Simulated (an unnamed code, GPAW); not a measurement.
# A 6-layer slab of Pt(111): converging a work function

Wanted: a convergence study on the slab a 6-layer slab of Pt(111).

Method: unnamed-code plane waves; slab in vacuum with a dipole correction, relaxation, in the first sound run; inputs show where later runs differ, in GPAW 26.7.0 and the unnamed code.

## Step 1: The structure

The cell holds 6 atoms: 6 Pt. Its edges and angles: a = 2.772 Å, b = 2.772 Å, c = 29.316 Å, α = 90.0°, β = 90.0°, γ = 60.0°. Vacuum lies along c.

Structure file:

```cif
data_structure
_symmetry_space_group_name_H-M 'P 1'
_symmetry_Int_Tables_number 1
_cell_length_a 2.7719
_cell_length_b 2.7719
_cell_length_c 29.3161
_cell_angle_alpha 90.000
_cell_angle_beta 90.000
_cell_angle_gamma 60.000
_cell_volume 195.06
loop_
_atom_site_label
_atom_site_type_symbol
_atom_site_fract_x
_atom_site_fract_y
_atom_site_fract_z
_atom_site_occupancy
Pt1 Pt 0.33333 0.33333 0.30700 1
Pt2 Pt 0.66667 0.66667 0.38420 1
Pt3 Pt 0.00000 0.00000 0.46140 1
Pt4 Pt 0.33333 0.33333 0.53860 1
Pt5 Pt 0.66667 0.66667 0.61580 1
Pt6 Pt 0.00000 0.00000 0.69300 1
```

## Step 2: Relaxing the atoms

Forces are removed first; all later runs use this geometry. The lowest 3 atoms are held at bulk positions and keep their forces.

Input file input.yaml:

```yaml
crystal:
  lattice:
    - [2.7718585823, 0.0, 0.0]
    - [1.3859292911, 2.4004999479, 0.0]
    - [0.0, 0.0, 29.3160652761]
  atoms:
    - { symbol: Pt, position: [0.3333333333, 0.3333333333, 0.3069989071] }
    - { symbol: Pt, position: [0.6666666667, 0.6666666667, 0.3841993443] }
    - { symbol: Pt, position: [0.0, 0.0, 0.4613997814] }
    - { symbol: Pt, position: [0.3333333333, 0.3333333333, 0.5386002186] }
    - { symbol: Pt, position: [0.6666666667, 0.6666666667, 0.6158006557] }
    - { symbol: Pt, position: [0.0, 0.0, 0.6930010929] }
kpoints:
  mp_grid: { grid: [13, 13, 1] }
hamiltonian:
  xc: pbe
scf:
  occupations: { method: fermi_dirac, width: 0.1 }
efield:
  axis: 3
  dipole_correction: true
  ramp_width: 0.05
relax:
  f_tol: 0.02
  max_steps: 60
  constraints: [{ sites: [0, 1, 2] }]
output:
  write_potential: true
  write_density: true
  volumetric_format: npy
```

Command:

```bash
$ dft run input.yaml --threads 4 --pin off --max-ram 8192MiB --backend cpu --events-out ev --progress --plain --runs-dir out
```

Numbers of over 12 decimals in the logs are rounded to 6 here.

Output:

```text
Engine: dft, x86_64-unknown-linux-gnu
Pseudopotentials: kind: paw
Pseudopotential: Pt, paw, valence charge 18, recommended cutoff 420 eV (normal), Pt.paw
Functional definition: PBE
  parameter kappa = 0.804
  parameter beta = 0.066725
  exchange = pbe_x(kappa = kappa, mu = beta*pi^2/3)
  correlation = pbe_c(beta = beta)
Crystal: 6 atoms, lattice volume = 195.065 Å³
Basis set: ecut = 420 eV, 3829 PW (Γ), exchange–correlation on 40×40×400 points (8 copies of the dense FFT grid, shifted against one another)
Bands: 65, of which v1, the nominal top of the filled ones, is band 54 counted from 1 (53 counted from 0)
Symmetry: 6 space group operations
k-points: 21 of 169 (time reversal used)
Non-local potential: Pt, projectors of the file, l = 0: 3, l = 1: 2, l = 2: 2, l = 3: 1
PAW form: soft (Blöchl's): semilocal exchange-correlation on the pseudo side does not see the compensation charge
PAW one-centre angular grid: Pt, 590 points (default); XC on 64 Gauss nodes
Initial density: superposition of atomic densities (neutral atoms: chi_scale 0, normalization atom), corrected by the library's trained network
Initial wavefunctions: pseudopotential atomic-orbital guess
Functional: x = pbe(κ = 0.804, μ = 0.219515), c = pbe(β = 0.066725)
SCF iter   1: F=—  HF=-75137.029012 eV  |F-HF|=—  |Δ(HF+E_count)|=         —  Δρ=1.22e-2  dr2=4.31e0  ethr=1.77e-3  p=0.000 e·Å  D=6.24e-14 V/Å  ΔV_dip=-0.00 eV  dr2_dipole=1.30e-6  V_vac-E_F(+/−)=5.14/5.14 eV  ⟨swp⟩=8.4  Hψ=6042  notcnv=0  defer=11
efield: sawtooth ramp at fractional position 0.9750 (placed from the atoms, in the widest stretch of the axis that holds none; the zero of the levels goes with the place), width 0.0500; the density the first Hamiltonian is built on has a dipole p = 0.000 e·Å; the dipole correction subtracts the counter field D = 6.24e-14 V/Å, which shifts the + side's vacuum level by -0.00 eV against the − side's; the planar-averaged density in the ramp window peaks in size at 6.2e-6 e/Å³
preconditioner: auto → LDOS  [metal: Δε(μ)=0.008 eV  Ē_g=7.710 eV  σ=0.100 eV  W_gap=0.02  n_scr=22 (ndim 8)  ℏωp=20.6 eV  f_vac=0.499  D(μ)=11.22/eV (n_scr^D=132)  β→1.0]
SCF iter   2: F=—  HF=-75136.985979 eV  |F-HF|=—  |Δ(HF+E_count)|=   4.30e-2  Δρ=4.10e-3  dr2=2.71e-1  ethr=1.77e-3  p=0.000 e·Å  D=1.15e-4 V/Å  ΔV_dip=-0.00 eV  dr2_dipole=1.14e-5  V_vac-E_F(+/−)=5.66/5.67 eV  ⟨swp⟩=1.7  Hψ=1617  notcnv=0  defer=25
SCF iter   3: F=—  HF=-75136.986956 eV  |F-HF|=—  |Δ(HF+E_count)|=   9.76e-4  Δρ=2.70e-3  dr2=3.98e-2  ethr=2.51e-4  p=-0.000 e·Å  D=-1.43e-4 V/Å  ΔV_dip=0.00 eV  dr2_dipole=2.25e-5  V_vac-E_F(+/−)=5.60/5.60 eV  ⟨swp⟩=2.1  Hψ=1800  notcnv=0  defer=34
SCF iter   4: F=—  HF=-75136.980530 eV  |F-HF|=—  |Δ(HF+E_count)|=   6.43e-3  Δρ=3.82e-4  dr2=8.00e-4  ethr=3.68e-5  p=0.000 e·Å  D=1.55e-5 V/Å  ΔV_dip=-0.00 eV  dr2_dipole=4.71e-7  V_vac-E_F(+/−)=5.69/5.69 eV  ⟨swp⟩=2.0  Hψ=2012  notcnv=0  defer=34
SCF iter   5: F=—  HF=-75136.980296 eV  |F-HF|=—  |Δ(HF+E_count)|=   2.34e-4  Δρ=1.32e-4  dr2=4.78e-5  ethr=7.41e-7  p=0.000 e·Å  D=6.41e-6 V/Å  ΔV_dip=-0.00 eV  dr2_dipole=2.61e-8  V_vac-E_F(+/−)=5.68/5.68 eV  ⟨swp⟩=3.2  Hψ=2677  notcnv=0  defer=30
SCF iter   6: F=-75136.980299 eV  HF=-75136.980305 eV  |F-HF|=6.61e-6  |Δ(HF+E_count)|=   8.95e-6  Δρ=5.04e-5  dr2=9.23e-6  ethr=9.26e-9  p=0.000 e·Å  D=1.49e-7 V/Å  ΔV_dip=-0.00 eV  dr2_dipole=7.88e-9  V_vac-E_F(+/−)=5.68/5.68 eV  ⟨swp⟩=13.1  Hψ=14215  notcnv=0
SCF 1 converged in 6 iterations: F = -75136.980299 eV  dr2 = 9.23e-6
  greatest PAW one-centre occupation: 1.000 electrons in one spin orbital (limit 2), on the Pt atom at site 2 (counted from 0), in its partial waves of l = 0
relax step   1: F+E_penalty+E_count = -75136.98029876 eV  Δ(F+E_penalty+E_count) = +0.000e0 eV  max|allowed force component| = 5.689e-1 eV/Å  Δτ_max = 0.0000 Å  (6 SCF iters, dr2 threshold 1.00e-5 eV, accepted)
Initial density: handed on by an earlier stage of this run
Initial wavefunctions: those handed on with the density
iter 1 solved again at ethr=9.06e-4 eV; its pass at ethr=3.10e-3 eV (dr2=9.79e-1 eV) is discarded
SCF iter   1: F=—  HF=-75137.057660 eV  |F-HF|=—  |Δ(HF+E_count)|=         —  Δρ=1.17e-2  dr2=1.03e0  ethr=9.06e-4  p=0.000 e·Å  D=5.35e-7 V/Å  ΔV_dip=-0.00 eV  dr2_dipole=5.14e-1  V_vac-E_F(+/−)=5.70/5.70 eV  ⟨swp⟩=1.1  Hψ=5015  notcnv=0  defer=27
efield: sawtooth ramp at fractional position 0.9750 (handed on by an earlier solve), width 0.0500; the density the first Hamiltonian is built on has a dipole p = 0.000 e·Å; the dipole correction subtracts the counter field D = 5.35e-7 V/Å, which shifts the + side's vacuum level by -0.00 eV against the − side's; the planar-averaged density in the ramp window peaks in size at 2.1e-6 e/Å³
eigensolver tolerance schedule calibrated: the retry pair's looser diagonalisation under-reported the residual by θ = 0.05 (0.10/decade); ethr = c·dr2/N_el runs at the constant in force after the calibration composes with the one it found (an armed cap, an earlier calibration), c = 9.9e-2
preconditioner: auto → LDOS  [metal: Δε(μ)=0.032 eV  Ē_g=7.722 eV  σ=0.100 eV  W_gap=0.08  n_scr=22 (ndim 8)  ℏωp=20.6 eV  f_vac=0.493  D(μ)=11.00/eV (n_scr^D=130)  β→1.0]
SCF iter   2: F=—  HF=-75137.046356 eV  |F-HF|=—  |Δ(HF+E_count)|=   1.13e-2  Δρ=5.63e-3  dr2=1.42e-1  ethr=9.06e-4  p=0.003 e·Å  D=2.86e-3 V/Å  ΔV_dip=-0.08 eV  dr2_dipole=2.28e-3  V_vac-E_F(+/−)=5.59/5.67 eV  ⟨swp⟩=2.4  Hψ=2222  notcnv=0  defer=27
SCF iter   3: F=—  HF=-75137.023433 eV  |F-HF|=—  |Δ(HF+E_count)|=   2.29e-2  Δρ=2.34e-3  dr2=3.52e-2  ethr=1.30e-4  p=-0.005 e·Å  D=-4.77e-3 V/Å  ΔV_dip=0.14 eV  dr2_dipole=9.60e-4  V_vac-E_F(+/−)=5.82/5.68 eV  ⟨swp⟩=2.9  Hψ=2430  notcnv=0  defer=27
SCF iter   4: F=—  HF=-75137.017999 eV  |F-HF|=—  |Δ(HF+E_count)|=   5.43e-3  Δρ=5.33e-4  dr2=6.45e-4  ethr=3.24e-5  p=-0.002 e·Å  D=-2.30e-3 V/Å  ΔV_dip=0.07 eV  dr2_dipole=8.02e-6  V_vac-E_F(+/−)=5.74/5.67 eV  ⟨swp⟩=2.4  Hψ=2157  notcnv=0  defer=30
SCF iter   5: F=—  HF=-75137.017688 eV  |F-HF|=—  |Δ(HF+E_count)|=   3.11e-4  Δρ=1.42e-4  dr2=1.81e-4  ethr=5.93e-7  p=-0.002 e·Å  D=-2.28e-3 V/Å  ΔV_dip=0.07 eV  dr2_dipole=2.95e-6  V_vac-E_F(+/−)=5.74/5.67 eV  ⟨swp⟩=2.8  Hψ=2543  notcnv=0  defer=38
SCF iter   6: F=—  HF=-75137.017696 eV  |F-HF|=—  |Δ(HF+E_count)|=   7.96e-6  Δρ=7.63e-5  dr2=6.15e-5  ethr=1.66e-7  p=-0.002 e·Å  D=-2.30e-3 V/Å  ΔV_dip=0.07 eV  dr2_dipole=1.21e-6  V_vac-E_F(+/−)=5.74/5.67 eV  ⟨swp⟩=1.4  Hψ=1506  notcnv=0  defer=38
[...]
preconditioner: auto → LDOS  [metal: Δε(μ)=0.008 eV  Ē_g=7.703 eV  σ=0.100 eV  W_gap=0.02  n_scr=22 (ndim 8)  ℏωp=20.6 eV  f_vac=0.492  D(μ)=11.30/eV (n_scr^D=132)  β→1.0]
SCF iter   2: F=—  HF=-75137.025352 eV  |F-HF|=—  |Δ(HF+E_count)|=   7.66e-4  Δρ=8.34e-4  dr2=3.42e-3  ethr=7.75e-5  p=-0.002 e·Å  D=-1.56e-3 V/Å  ΔV_dip=0.05 eV  dr2_dipole=6.24e-7  V_vac-E_F(+/−)=5.72/5.68 eV  ⟨swp⟩=1.7  Hψ=1630  notcnv=0  defer=37
SCF iter   3: F=—  HF=-75137.024900 eV  |F-HF|=—  |Δ(HF+E_count)|=   4.52e-4  Δρ=5.96e-4  dr2=2.85e-3  ethr=3.17e-6  p=-0.002 e·Å  D=-1.65e-3 V/Å  ΔV_dip=0.05 eV  dr2_dipole=2.27e-4  V_vac-E_F(+/−)=5.72/5.67 eV  ⟨swp⟩=3.0  Hψ=2807  notcnv=0  defer=37
SCF iter   4: F=—  HF=-75137.024460 eV  |F-HF|=—  |Δ(HF+E_count)|=   4.40e-4  Δρ=1.38e-4  dr2=2.10e-4  ethr=2.64e-6  p=-0.002 e·Å  D=-1.80e-3 V/Å  ΔV_dip=0.05 eV  dr2_dipole=2.64e-7  V_vac-E_F(+/−)=5.73/5.67 eV  ⟨swp⟩=2.0  Hψ=1967  notcnv=0  defer=37
SCF iter   5: F=—  HF=-75137.024452 eV  |F-HF|=—  |Δ(HF+E_count)|=   7.82e-6  Δρ=5.57e-5  dr2=5.06e-5  ethr=1.94e-7  p=-0.002 e·Å  D=-1.70e-3 V/Å  ΔV_dip=0.05 eV  dr2_dipole=1.02e-6  V_vac-E_F(+/−)=5.72/5.67 eV  ⟨swp⟩=2.1  Hψ=1981  notcnv=0  defer=37
SCF iter   6: F=-75137.024449 eV  HF=-75137.024453 eV  |F-HF|=3.97e-6  |Δ(HF+E_count)|=   1.05e-6  Δρ=1.68e-5  dr2=4.13e-6  ethr=5.26e-9  p=-0.002 e·Å  D=-1.72e-3 V/Å  ΔV_dip=0.05 eV  dr2_dipole=1.87e-7  V_vac-E_F(+/−)=5.72/5.67 eV  ⟨swp⟩=11.5  Hψ=12339  notcnv=0
SCF 3 converged in 6 iterations: F = -75137.024449 eV  dr2 = 4.13e-6
relax step   3: F+E_penalty+E_count = -75137.02444916 eV  Δ(F+E_penalty+E_count) = -6.758e-3 eV  max|allowed force component| = 2.067e-2 eV/Å  Δτ_max = 0.0378 Å  (6 SCF iters, dr2 threshold 5.68e-6 eV, accepted)
SCF iter   1: F=—  HF=-75137.024826 eV  |F-HF|=—  |Δ(HF+E_count)|=         —  Δρ=6.68e-4  dr2=2.83e-3  ethr=5.25e-5  p=-0.002 e·Å  D=-1.72e-3 V/Å  ΔV_dip=0.05 eV  dr2_dipole=1.37e-3  V_vac-E_F(+/−)=5.73/5.67 eV  ⟨swp⟩=2.1  Hψ=2272  notcnv=0  defer=37
efield: sawtooth ramp at fractional position 0.9750 (handed on by an earlier solve), width 0.0500; the density the first Hamiltonian is built on has a dipole p = -0.002 e·Å; the dipole correction subtracts the counter field D = -1.72e-3 V/Å, which shifts the + side's vacuum level by +0.05 eV against the − side's; the planar-averaged density in the ramp window peaks in size at 9.9e-7 e/Å³
preconditioner: auto → LDOS  [metal: Δε(μ)=0.003 eV  Ē_g=7.708 eV  σ=0.100 eV  W_gap=0.01  n_scr=22 (ndim 8)  ℏωp=20.6 eV  f_vac=0.492  D(μ)=11.29/eV (n_scr^D=132)  β→1.0]
SCF iter   2: F=—  HF=-75137.024788 eV  |F-HF|=—  |Δ(HF+E_count)|=   3.78e-5  Δρ=3.02e-4  dr2=5.07e-4  ethr=2.62e-6  p=-0.002 e·Å  D=-1.43e-3 V/Å  ΔV_dip=0.04 eV  dr2_dipole=1.44e-4  V_vac-E_F(+/−)=5.72/5.67 eV  ⟨swp⟩=2.0  Hψ=2154  notcnv=0  defer=37
SCF iter   3: F=—  HF=-75137.024748 eV  |F-HF|=—  |Δ(HF+E_count)|=   4.00e-5  Δρ=2.11e-4  dr2=2.20e-4  ethr=4.69e-7  p=-0.002 e·Å  D=-2.07e-3 V/Å  ΔV_dip=0.06 eV  dr2_dipole=2.28e-6  V_vac-E_F(+/−)=5.73/5.67 eV  ⟨swp⟩=2.8  Hψ=2320  notcnv=0  defer=37
SCF iter   4: F=—  HF=-75137.024706 eV  |F-HF|=—  |Δ(HF+E_count)|=   4.22e-5  Δρ=3.03e-5  dr2=6.83e-6  ethr=2.04e-7  p=-0.002 e·Å  D=-1.77e-3 V/Å  ΔV_dip=0.05 eV  dr2_dipole=8.61e-8  V_vac-E_F(+/−)=5.73/5.67 eV  ⟨swp⟩=2.3  Hψ=2091  notcnv=0  defer=37
SCF iter   5: F=—  HF=-75137.024546 eV  |F-HF|=—  |Δ(HF+E_count)|=   1.59e-4  Δρ=1.15e-5  dr2=6.49e-7  ethr=6.33e-9  p=-0.002 e·Å  D=-1.79e-3 V/Å  ΔV_dip=0.05 eV  dr2_dipole=1.81e-11  V_vac-E_F(+/−)=5.73/5.67 eV  ⟨swp⟩=2.9  Hψ=2467  notcnv=0  defer=37
SCF iter   6: F=—  HF=-75137.024547 eV  |F-HF|=—  |Δ(HF+E_count)|=   1.65e-7  Δρ=5.77e-6  dr2=2.46e-7  ethr=9.26e-11  p=-0.002 e·Å  D=-1.79e-3 V/Å  ΔV_dip=0.05 eV  dr2_dipole=1.07e-9  V_vac-E_F(+/−)=5.73/5.67 eV  ⟨swp⟩=11.0  Hψ=10808  notcnv=0
SCF iter   7: F=-75137.024547 eV  HF=-75137.024547 eV  |F-HF|=4.90e-8  |Δ(HF+E_count)|=   9.04e-8  Δρ=2.42e-6  dr2=7.29e-8  ethr=9.26e-11  p=-0.002 e·Å  D=-1.79e-3 V/Å  ΔV_dip=0.05 eV  dr2_dipole=5.16e-10  V_vac-E_F(+/−)=5.73/5.67 eV  ⟨swp⟩=10.0  Hψ=9644  notcnv=0
SCF 4 converged in 7 iterations: F = -75137.024547 eV  dr2 = 7.29e-8
relax step   4: F+E_penalty+E_count = -75137.02454662 eV  Δ(F+E_penalty+E_count) = -9.747e-5 eV  max|allowed force component| = 3.726e-4 eV/Å  Δτ_max = 0.0092 Å  (7 SCF iters, accepted)
NSCF: frozen V_eff on 21 k-points
the band table was solved once a step of the walk had ended and its energy, with any forces and stress, was formed, with the checks that follow a solve (7382 applications of the Hamiltonian). They found nothing against the state; the energy, forces and stress were not computed again (output.eigenvalues in the input reference)
WARN: The output density's exchange-correlation potential varies sharply where the density is thin. Do not read a vacuum level from v_tot or v_xc, or from such a field of the output density. On a cell that repeats whose density bears no net charge and no dipole along the vacuum's axis use v_es (v_loc + v_h of the components); under efield.dipole_correction with no amplitude use v_es + v_field, which holds any externa [...]
SCF converged after 7 iterations
Free energy (F): -75137.024547 eV
Harris-Foulkes:  -75137.024547 eV  (|F-HF|=4.90e-8)
Internal energy: -75136.666557 eV  (E = F + TS)
E sigma→0 (E₀):  -75136.845552 eV
Entropy (-TS):   -0.357989 eV (-59.665 meV/atom)
Fermi energy:    7.756069 eV
Dipole field:    D = -0.001756 V/Å  (p = -0.001893 e·Å, saw-weighted, corrected)
Work function:   Φ+ = 5.7255 eV   Φ− = 5.6741 eV
Levels:          The Fermi level and band energies are counted from a zero that moves with the ramp; work functions are not
--- Per-component energies (eV) ---
  E_band       = -2430.974062
  E_kinetic    = 3822.408139
  E_local      = -229128.737533  (includes V_loc(G=0)·N_el)
  E_nonlocal   = 1199.874895
  E_hartree    = 112610.167998
  E_xc         = -1568.427777
  E_vxc        = -1813.860566  (∫ρ·V_xc dr)
  E_paw        = -56724.049394  (= ΣΔE_a)
  E_vpaw       = -1731.052619  (= ΣTr[D̂ρ^β])
  E_aug_tail   = 0.001216  (compensation charges beyond the density's cutoff)
  E_efield     = 0.000002  (sawtooth field / dipole correction)
  E_vefield    = 0.011839  (∫n·V_field dr)
  E_ewald      = 94652.095898
  E_smearing   = -0.357989  (= −TS)
  E_closure    = 0.000000  (closes the sum)
  Σ components = -75137.024547   (vs F -75137.024547, Δ=0.00e0)
--- Forces (eV/Å), atoms counted from 1 ---
  atom   1  Pt    -0.00000000    -0.00000000    -0.55629129
  atom   2  Pt     0.00000000     0.00000000     0.17943930
  atom   3  Pt     0.00000000     0.00000000     0.37611539
  atom   4  Pt    -0.00000000     0.00000000     0.00029447
  atom   5  Pt     0.00000000    -0.00000000     0.00006954
  atom   6  Pt     0.00000000    -0.00000000     0.00037261
  max |Σ_I F_I| component: 2.21e-8 eV/Å
--- Band table (eV; the first three rows and the last of 21) ---
  k-point 0: bands = [... 50 lower, 6.2445, 6.5601, 6.5601, 7.0209, 7.0209, 7.5211, 7.5211, 7.6839, ... 7 higher]
  k-point 1: bands = [... 50 lower, 6.2614, 6.5686, 6.5709, 6.7516, 6.9699, 7.0218, 7.5249, 7.5877, ... 7 higher]
  k-point 2: bands = [... 50 lower, 6.1041, 6.2046, 6.4941, 6.5766, 7.0150, 7.2766, 7.5301, 7.7773, ... 7 higher]
  k-point 20: bands = [... 50 lower, 7.4599, 7.5049, 7.5243, 7.7259, 11.6243, 12.2484, 12.9485, 12.9859, ... 7 higher]
--- Relaxed structure (4 steps of the walk, 4 accepted, 0 SCFs on fresh bases) ---
  F+E_penalty+E_count = -75137.02454662 eV   max|allowed force component| = 3.726e-4 eV/Å
  atoms:
    - { symbol: Pt, position: [0.333333, 0.333333, 0.3069989071] }
    - { symbol: Pt, position: [0.666667, 0.666667, 0.384199] }
    - { symbol: Pt, position: [0.0, 0.0, 0.461400] }
    - { symbol: Pt, position: [0.333333, 0.333333, 0.540493] }
    - { symbol: Pt, position: [0.666667, 0.666667, 0.619772] }
    - { symbol: Pt, position: [1.561462805374452e-18, 4.265995718622277e-18, 0.699911] }
```

Elapsed: 13 s, on 4 threads of AMD EPYC 9R14 (Zen 4), shared host; peak memory 0.72 GiB; 49 s of CPU time.

The steps of the relaxation:

```tsv
step	energy less that of the first step (eV)	largest force component (eV/Å)
1	0.0000	0.5689
2	-0.0374	0.3014
3	-0.0442	0.0207
4	-0.0442	0.0004
```

The run keeps the 6 symmetry operations that it works with, so distortions that break them were not tested.

The atoms that moved most (Å):

```tsv
atom	dx	dy	dz	length
Pt6	0.000	0.000	0.203	0.203
Pt5	0.000	0.000	0.116	0.116
Pt4	0.000	0.000	0.055	0.055
```

Final coordinates:

```xyz
6
Lattice="2.7719 0.0000 0.0000 1.3859 2.4005 0.0000 0.0000 0.0000 29.3161" Properties=species:S:1:pos:R:3
Pt    1.3859    0.8002    9.0000
Pt    2.7719    1.6003   11.2632
Pt    0.0000    0.0000   13.5264
Pt    1.3859    0.8002   15.8451
Pt    2.7719    1.6003   18.1693
Pt    0.0000    0.0000   20.5186
```

This step gave:

```yaml
free_energy: -75137.0245 eV
smearing_term_ts: 0.3580 eV
symmetry_operations: 6
upper_work_function: 5.726 eV
lower_work_function: 5.674 eV
dipole_along_the_normal: -0.001893 e·Å
dipole_field: -0.001756 V/Å
vacuum_level_above: 13.48 eV
vacuum_level_below: 13.43 eV
```

The electrostatic potential energy of an electron (with the applied field's), less the Fermi level, planar mean oscillates, so the rows of the table below give means over windows of 2.35 Å about each position, cut where the curve ends. Its maxima inside the range that stand out by 2 % of the span (Å: eV): 10.1: -0.318, 12.5: -0.664, 14.7: -0.0458, 17.0: 0.0624, 19.3: 0.511. Its minima: 8.9: -24.0, 11.3: -24.4, 13.5: -24.3, 15.8: -24.4, 18.2: -24.3, 20.5: -24.1.

Table of electrostatic potential energy of an electron (with the applied field's), less the Fermi level, planar mean by z; means over each step:

```tsv
z (Å)	electrostatic potential energy of an electron (with the applied field's), less the Fermi level, planar mean (eV)
1.18	5.68
3.53	5.67
5.88	5.63
8.23	-7.57
10.58	-12.3
12.93	-12.3
15.28	-11.8
17.63	-11.7
19.98	-11.3
22.33	3.57
24.68	5.72
27.03	5.73
```

The valence density, planar mean oscillates, so the rows of the table below give means over windows of 2.35 Å about each position, cut where the curve ends. Its maxima inside the range that stand out by 2 % of the span (Å: e/Å³): 8.9: 2.30, 11.3: 2.34, 13.5: 2.33, 15.8: 2.34, 18.2: 2.33, 20.5: 2.32. Its minima: 10.1: 0.325, 12.5: 0.329, 14.7: 0.300, 17.0: 0.295, 19.3: 0.285.

Table of valence density, planar mean by z; means over each step:

```tsv
z (Å)	valence density, planar mean (e/Å³)
3.53	2.8e-6
5.88	0.00209
8.23	0.922
10.58	1.21
12.93	1.19
15.28	1.16
17.63	1.16
19.98	1.15
22.33	0.111
24.68	1.1e-4
```

The relaxation lowered the energy of the cell by 0.0442 eV.

(Part 1 of 3 ends here.)

[Logs are printed without paths, hosts, clocks, repeated set-up lines and the standing remarks that a program may print on its own settings, such as how far it seeks lower states.]

[Hosts, paths, dates, database ids (printed as entryN), source tags and the programs' standing remarks are cut or masked in the printed files.]
